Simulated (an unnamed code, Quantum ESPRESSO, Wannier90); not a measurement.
# Ballistic channels from Wannier functions: straight Ta chain, spacing 2.23 Å, part 4 of 6

Wanted: localised orbitals and the quantum conductance of this wire: straight Ta chain, spacing 2.23 Å.

Quantum ESPRESSO 7.5 and Wannier90 3.1.0; plane-wave DFT, PBE, GBRV ultrasoft pseudopotentials; cross-check by the unnamed code with PAW datasets.

So far. Step 2 (Self-consistent run): The run needed 11 iterations to bring the estimated error under 1e-07 Ry. Step 6 (Localisation, bands and conductance, with dis_win_max − …): The outer window must hold at least num_wann states at every k: widen it, with enough bands computed to fill it.

### 9. Localisation, bands and conductance

Level of this step: maximally localised Wannier functions and ballistic conductance; plane-wave DFT, PBE, GBRV ultrasoft pseudopotentials (Wannier90).

After disentangling and localising, transport_mode = bulk builds principal layers from hoppings within dist_cutoff and counts open channels.

The input, wan.win:

```
num_wann = 9
num_bands = 35
num_iter = 200
num_print_cycles = 20
conv_tol = 1e-8
conv_window = 5
guiding_centres = true
dis_num_iter = 1500
dis_conv_tol = 1e-8
dis_win_min = -12.1940
dis_win_max = 18.8060
dis_froz_max = 0.3060
search_shells = 120
fermi_energy = -1.1940

transport = true
transport_mode = bulk
one_dim_axis = z
dist_cutoff = 17.76
dist_cutoff_mode = one_dim
tran_win_min = -4.0
tran_win_max = 2.0
tran_energy_step = 0.02

bands_plot = true
bands_num_points = 96
begin kpoint_path
G 0.0 0.0 0.0 Z 0.0 0.0 0.5
end kpoint_path

begin projections
Ta:s;p;d
end projections

begin unit_cell_cart
ang
  8.0000000000 0.0000000000 0.0000000000
  0.0000000000 8.0000000000 0.0000000000
  0.0000000000 0.0000000000 2.2320000000
end unit_cell_cart

begin atoms_frac
  Ta 0.0000000000 0.0000000000 0.0000000000
end atoms_frac

mp_grid = 1 1 16
begin kpoints
  0.0 0.0 0.0000000000
  0.0 0.0 0.0625000000
  0.0 0.0 0.1250000000
  0.0 0.0 0.1875000000
  0.0 0.0 0.2500000000
  0.0 0.0 0.3125000000
  0.0 0.0 0.3750000000
  0.0 0.0 0.4375000000
  0.0 0.0 0.5000000000
  0.0 0.0 0.5625000000
  0.0 0.0 0.6250000000
  0.0 0.0 0.6875000000
  0.0 0.0 0.7500000000
  0.0 0.0 0.8125000000
  0.0 0.0 0.8750000000
  0.0 0.0 0.9375000000
end kpoints
```

Command:

```console
OMP_NUM_THREADS=1 wannier90.x wan > wan.run.log
```

The program printed:

```text
[banner, memory and clock lines left out]
+---------------------------------------------------+
             |                                                   |
             |                   WANNIER90                       |
             |                                                   |
             +---------------------------------------------------+
             |                                                   |
             |        Welcome to the Maximally-Localized         |
             |        Generalized Wannier Functions code         |
             |                             |
             |                                                   |
             |                                                   |
             |  Wannier90 Developer Group:                       |
             |    Giovanni Pizzi    (EPFL)                       |
             |    Valerio Vitale    (Cambridge)                  |
             |    David Vanderbilt  (Rutgers University)         |
             |    Nicola Marzari    (EPFL)                       |
             |    Ivo Souza         (Universidad del Pais Vasco) |
             |    Arash A. Mostofi  (Imperial College London)    |
             |    Jonathan R. Yates (University of Oxford)       |
             |                                                   |
             |  For the full list of Wannier90 3.x authors,      |
             |  please check the code documentation and the      |
             |  README on the GitHub page of the code            |
             |                                                   |
             |                                                   |
             |                                                   |
             |  [ref] "Wannier90 as a community code:            |
             |        new features and applications",            |
             |        165902 (2020).                             |
             |            |
             |                                                   |
             |  in any publications arising from the use of      |
             |                                                   |
             |  [ref] "Maximally Localized Generalised Wannier   |
             |         Functions for Composite Energy Bands"     |
             |         N. Marzari and D. Vanderbilt              |
             |         Phys. Rev. B 56 12847 (1997)              |
             |                                                   |
             |  [ref] "Maximally Localized Wannier Functions     |
             |         for Entangled Energy Bands"               |
             |         I. Souza, N. Marzari and D. Vanderbilt    |
             |         Phys. Rev. B 65 035109 (2001)             |
             |                                                   |
             |                                                   |
             | Copyright (c) 1996-2020                           |
             |        The Wannier90 Developer Group and          |
             |        individual contributors                    |
             |                                                   |
             |      Release: 3.1.0        5th March    2020      |
             |                                                   |
             | This program is free software; you can            |
             | redistribute it and/or modify it under the terms  |
             | of the GNU General Public License as published by |
             | the Free Software Foundation; either version 2 of |
             | the License, or (at your option) any later version|
             |                                                   |
             | This program is distributed in the hope that it   |
             | will be useful, but WITHOUT ANY WARRANTY; without |
             | even the implied warranty of MERCHANTABILITY or   |
             | FITNESS FOR A PARTICULAR PURPOSE. See the GNU     |
             | General Public License for more details.          |
             |                                                   |
             | You should have received a copy of the GNU General|
             | Public License along with this program; if not,   |
             | write to the Free Software Foundation, Inc.,      |
             | 675 Mass Ave, Cambridge, MA 02139, USA.           |
             |                                                   |
             +---------------------------------------------------+
             +---------------------------------------------------+

 ******************************************************************************
 * -> Using CODATA 2006 constant values                                       *
 *    (                      *
 * -> Using Bohr value from CODATA                                            *
 ******************************************************************************

 Running in serial (with parallel executable)

                                    ------
                                    SYSTEM
                                    ------

                              Lattice Vectors (Ang)
                    a_1     8.000000   0.000000   0.000000
                    a_2     0.000000   8.000000   0.000000
                    a_3     0.000000   0.000000   2.232000

                   Unit Cell Volume:     142.84800  (Ang^3)

                        Reciprocal-Space Vectors (Ang^-1)
                    b_1     0.785398   0.000000   0.000000
                    b_2     0.000000   0.785398   0.000000
                    b_3     0.000000   0.000000   2.815047

 *----------------------------------------------------------------------------*
 |   Site       Fractional Coordinate          Cartesian Coordinate (Ang)     |
 +----------------------------------------------------------------------------+
 | Ta   1   0.00000   0.00000   0.00000   |    0.00000   0.00000   0.00000    |
 *----------------------------------------------------------------------------*
                                ------------
                                K-POINT GRID
                                ------------

             Grid size =  1 x  1 x 16      Total points =   16

 *---------------------------------- MAIN ------------------------------------*
 |  Number of Wannier Functions               :                 9             |
 |  Number of Objective Wannier Functions     :                 9             |
 |  Number of input Bloch states              :                35             |
 |  Output verbosity (1=low, 5=high)          :                 1             |
[...]
Sum of centres and spreads ( -3.155615, -0.079702,  3.349137 )    15.59484808

     40    -0.270E-01     0.4635724320       15.5948480788       4.10  <-- CONV
        O_D=      0.0288712 O_OD=      3.8888592 O_TOT=     15.5948481 <-- SPRD
 Delta: O_D=  0.1646817E-02 O_OD= -0.2865794E-01 O_TOT= -0.2701112E-01 <-- DLTA
 Cycle:     60
[...]
Sum of centres and spreads ( -3.380092,  0.123662,  3.347997 )    14.58100590

     60    -0.329E-01     0.5661850567       14.5810058956       4.12  <-- CONV
        O_D=      0.0130321 O_OD=      2.8908562 O_TOT=     14.5810059 <-- SPRD
 Delta: O_D=  0.3629579E-02 O_OD= -0.3651647E-01 O_TOT= -0.3288689E-01 <-- DLTA
 Cycle:     80
[...]
Sum of centres and spreads ( -3.447382,  0.175252,  3.347962 )    14.36005316

     80    -0.206E-02     0.1330075075       14.3600531613       4.14  <-- CONV
        O_D=      0.0068415 O_OD=      2.6760940 O_TOT=     14.3600532 <-- SPRD
 Delta: O_D=  0.1885866E-03 O_OD= -0.2244373E-02 O_TOT= -0.2055787E-02 <-- DLTA
 Cycle:    100
[...]
Sum of centres and spreads ( -3.465721,  0.184726,  3.347972 )    14.34386988

    100    -0.173E-03     0.0397468880       14.3438698838       4.16  <-- CONV
        O_D=      0.0060890 O_OD=      2.6606633 O_TOT=     14.3438699 <-- SPRD
 Delta: O_D=  0.1944229E-04 O_OD= -0.1921032E-03 O_TOT= -0.1726609E-03 <-- DLTA

 Writing checkpoint file wan.chk... done

 Cycle:    120
[...]
Sum of centres and spreads ( -3.470600,  0.187450,  3.347972 )    14.34166135

    120    -0.944E-04     0.0292037874       14.3416613477       4.18  <-- CONV
        O_D=      0.0058945 O_OD=      2.6586492 O_TOT=     14.3416613 <-- SPRD
 Delta: O_D=  0.2750206E-05 O_OD= -0.9713485E-04 O_TOT= -0.9438464E-04 <-- DLTA
 Cycle:    140
[...]
Sum of centres and spreads ( -3.471716,  0.188871,  3.347966 )    14.34037817

    140    -0.455E-04     0.0199733601       14.3403781650       4.20  <-- CONV
        O_D=      0.0057615 O_OD=      2.6574991 O_TOT=     14.3403782 <-- SPRD
 Delta: O_D=  0.4279311E-05 O_OD= -0.4973388E-04 O_TOT= -0.4545457E-04 <-- DLTA
 Cycle:    160
[...]
Sum of centres and spreads ( -3.472320,  0.190337,  3.347967 )    14.33936526

    160    -0.376E-04     0.0182511087       14.3393652554       4.22  <-- CONV
        O_D=      0.0056687 O_OD=      2.6565789 O_TOT=     14.3393653 <-- SPRD
 Delta: O_D= -0.5727165E-06 O_OD= -0.3706903E-04 O_TOT= -0.3764174E-04 <-- DLTA
 Cycle:    180
[...]
Sum of centres and spreads ( -3.472375,  0.191710,  3.347973 )    14.33860851

    180    -0.410E-04     0.0191303692       14.3386085104       4.24  <-- CONV
        O_D=      0.0056043 O_OD=      2.6558866 O_TOT=     14.3386085 <-- SPRD
 Delta: O_D=  0.2981296E-05 O_OD= -0.4399448E-04 O_TOT= -0.4101318E-04 <-- DLTA
 Cycle:    200
[...]
Sum of centres and spreads ( -3.472014,  0.192712,  3.347965 )    14.33799612

    200    -0.229E-04     0.0141298469       14.3379961240       4.26  <-- CONV
        O_D=      0.0055440 O_OD=      2.6553345 O_TOT=     14.3379961 <-- SPRD
 Delta: O_D=  0.3252703E-05 O_OD= -0.2615392E-04 O_TOT= -0.2290121E-04 <-- DLTA

 Writing checkpoint file wan.chk... done

 Final State
[...]
WF centre and spread    2  ( -3.629867,  0.200028,  4.463969 )     2.13005898
  WF centre and spread    3  (  1.153499,  0.013294,  0.000071 )     1.60702891
  WF centre and spread    4  ( -0.033714, -1.137886,  0.000001 )     1.57622308
  WF centre and spread    5  ( -0.964464,  0.080344, -0.000070 )     1.56840040
  WF centre and spread    6  (  0.013730, -0.000212,  0.000102 )     1.25140168
  WF centre and spread    7  ( -0.000031, -0.000699,  0.000002 )     1.25554281
  WF centre and spread    8  (  0.025580,  1.123517,  0.000001 )     1.57390882
  WF centre and spread    9  ( -0.002583, -0.086251, -0.000110 )     1.47171261
  Sum of centres and spreads ( -3.472014,  0.192712,  3.347965 )    14.33799612

         Spreads (Ang^2)       Omega I      =    11.677117629
        ================       Omega D      =     0.005543969
                               Omega OD     =     2.655334526
    Final Spread (Ang^2)       Omega Total  =    14.337996124

 Writing checkpoint file wan.chk... done

 *---------------------------------------------------------------------------*
 |                               PLOTTING                                    |
 *---------------------------------------------------------------------------*

 Translated centres
    translation centre in fractional coordinate:  0.000000  0.000000  0.000000
  WF centre     1  ( -0.034165,  0.000577,  1.116000 )
  WF centre     2  ( -3.629867,  0.200028, -0.000031 )
  WF centre     3  (  1.153499,  0.013294,  0.000071 )
  WF centre     4  ( -0.033714, -1.137886,  0.000001 )
  WF centre     5  ( -0.964464,  0.080344, -0.000070 )
  WF centre     6  (  0.013730, -0.000212,  0.000102 )
  WF centre     7  ( -0.000031, -0.000699,  0.000002 )
  WF centre     8  (  0.025580,  1.123517,  0.000001 )
  WF centre     9  ( -0.002583, -0.086251, -0.000110 )

 Calculating interpolated band-structure

 *---------------------------------------------------------------------------*
 |                              TRANSPORT                                    |
 *---------------------------------------------------------------------------*

 Calculation of Quantum Conductance and DoS: bulk mode

 Maximum imaginary part of the real-space Hamiltonian:     0.054812

     Maximum real part of the real-space Hamiltonian at each lattice point
            Lattice point R           Max |H_ij(R)|
                  -9                     0.000000
                  -8                     0.002756
                  -7                     0.004726
                  -6                     0.012840
                  -5                     0.019038
                  -4                     0.034102
                  -3                     0.138122
                  -2                     0.357465
                  -1                     2.812032
                   0                     6.844825
                   1                     2.812032
                   2                     0.357465
                   3                     0.138122
                   4                     0.034102
                   5                     0.019038
                   6                     0.012840
                   7                     0.004726
                   8                     0.002756
                   9                     0.000000

 Number of unit cells inside the principal layer:     8
 Number of Wannier Functions inside the principal layer:    72

 Calculating quantum conductance and density of states... done

 All done: wannier90 exiting
[key lines of the parts left out:]
|  Fermi energy (eV)                         :            -1.194             |
```

Read from the output:

- lead channels at the Fermi level, one spin: 6.000
- total spread: 14.34 Å²
- gauge-invariant spread: 11.68 Å²
- largest misfit to plane-wave levels between mesh points, inside the frozen window: 0.02653 eV

Per spin. The quantum conductance of the perfect wire, open channels by energy, zero at the Fermi level:

```
energy (eV)  quantum conductance of the perfect wire, open channels
     -4.000                                                       1
     -3.800                                                       1
     -3.600                                                       1
     -3.400                                                       1
     -3.200                                                       1
     -3.000                                                    1.00
     -2.800                                                       3
     -2.600                                                       3
     -2.400                                                       3
     -2.200                                                    3.00
     -2.000                                                       4
     -1.800                                                       4
     -1.600                                                       4
     -1.400                                                       4
     -1.200                                                       4
     -1.020                                                       4
     -0.800                                                       4
     -0.600                                                       4
     -0.400                                                       4
     -0.200                                                       6
      0.000                                                       6
      0.200                                                       6
      0.400                                                       6
      0.600                                                       6
      0.800                                                       6
      1.000                                                       6
      1.200                                                       6
      1.400                                                       6
      1.600                                                       6
      1.800                                                       6
      2.000                                                       6
```

Wannier functions:

| no. | x (Å) | y (Å) | z (Å) | spread (Å²) |
| --- | --- | --- | --- | --- |
| 1 | -0.03417 | 5.77e-4 | -1.116 | 1.904 |
| 2 | -3.63 | 0.2 | 4.464 | 2.13 |
| 3 | 1.153 | 0.01329 | 7.10e-5 | 1.607 |
| 4 | -0.03371 | -1.138 | 1.00e-6 | 1.576 |
| 5 | -0.9645 | 0.08034 | -7.00e-5 | 1.568 |
| 6 | 0.01373 | -2.12e-4 | 1.02e-4 | 1.251 |
| 7 | -3.10e-5 | -6.99e-4 | 2.00e-6 | 1.256 |
| 8 | 0.02558 | 1.124 | 1.00e-6 | 1.574 |
| 9 | -0.002583 | -0.08625 | -1.10e-4 | 1.472 |

Electronic bands along the path, in eV, zero at the Fermi level; # counts the bands kept:

```csv
point,#1,#2,#3,#4,#5,#6
Γ,-4.22,-2.17,-0.37,-0.34,2.13,2.24
halfway,-0.74,-0.08,-0.08,0.96,0.99,3.09
Z,-2.98,-2.98,2.91,2.91,3.15,6.58
```

The electronic bands as a text plot (rows in eV, shown from -4.2 to 7.1 only):

```
    6.8 |               ******************      ****     ********
    6.3 |       *********************         **
    5.9 |*******                            **
    5.4 |                                  *
    4.9 |                                **
    4.5 |                               *
    4.0 |                              *
    3.5 |                            **
    3.1 |                           *                       *****
    2.6 |                          *                *********
    2.1 |************             *            *****  ***
    1.7 |           ******       *        *****    ***
    1.2 |                 **** **    *****      ***
    0.7 |                     *******        ***
    0.2 |              ********   ***      **
   -0.2 |**************    **        ******
   -0.7 |                **         ******
   -1.2 |              **      *****      ***
   -1.6 |         *****     ***              ***
   -2.1 |*********      ****                    ****
   -2.6 |             **                            *******
   -3.0 |          ***                                     ******
   -3.5 |       ***
   -4.0 |*******
         Γ                                                      Z
```

Bands and channels are those of the Wannier model: bands that were not projected, and all outside the frozen window, are missing or only approximate.

Disentanglement stopped at its cap on iterations, so these spreads are not final.

At least 1 of the functions sits far from every atom, off the bonds: the outer window has let in states of the vacuum, so the basis is not the atomic one that was projected.

### 10. Neighbour list from wannier90 -pp, with dis_num_iter = 10

A sensitivity test on the input.

wan_w.win is the input of step 9 with these lines changed:

```diff
@@ -7,3 +7,3 @@
 guiding_centres = true
-dis_num_iter = 1500
+dis_num_iter = 10
 dis_conv_tol = 1e-8
```

Command:

```console
OMP_NUM_THREADS=1 wannier90.x -pp wan_w > wan_w.pp.log
```

### 11. Overlaps and projections

The same post-processing, on the changed run.

The input, wan_w.p2w.in:

```
&inputpp
  prefix = 'nscf'
  outdir = './out'
  seedname = 'wan_w'
  write_mmn = .true.
  write_amn = .true.
  write_unk = .false.
/
```

Command:

```console
OMP_NUM_THREADS=1 mpirun -n 4 pw2wannier90.x -in wan_w.p2w.in > wan_w.p2w.out
```

[end of part 4 of 6]

[Logs are printed without paths, hosts, clocks, repeated set-up lines and the standing remarks that a program may print on its own settings, such as how far it seeks lower states.]

[Hosts, paths, dates, database ids (printed as entryN), source tags and the programs' standing remarks are cut or masked in the printed files.]

[Maps of the electrostatic potential energy from the unnamed code leave out the sawtooth potential of an applied field or a dipole correction, so their vacuum need not be flat; planar profiles and work functions include it.]
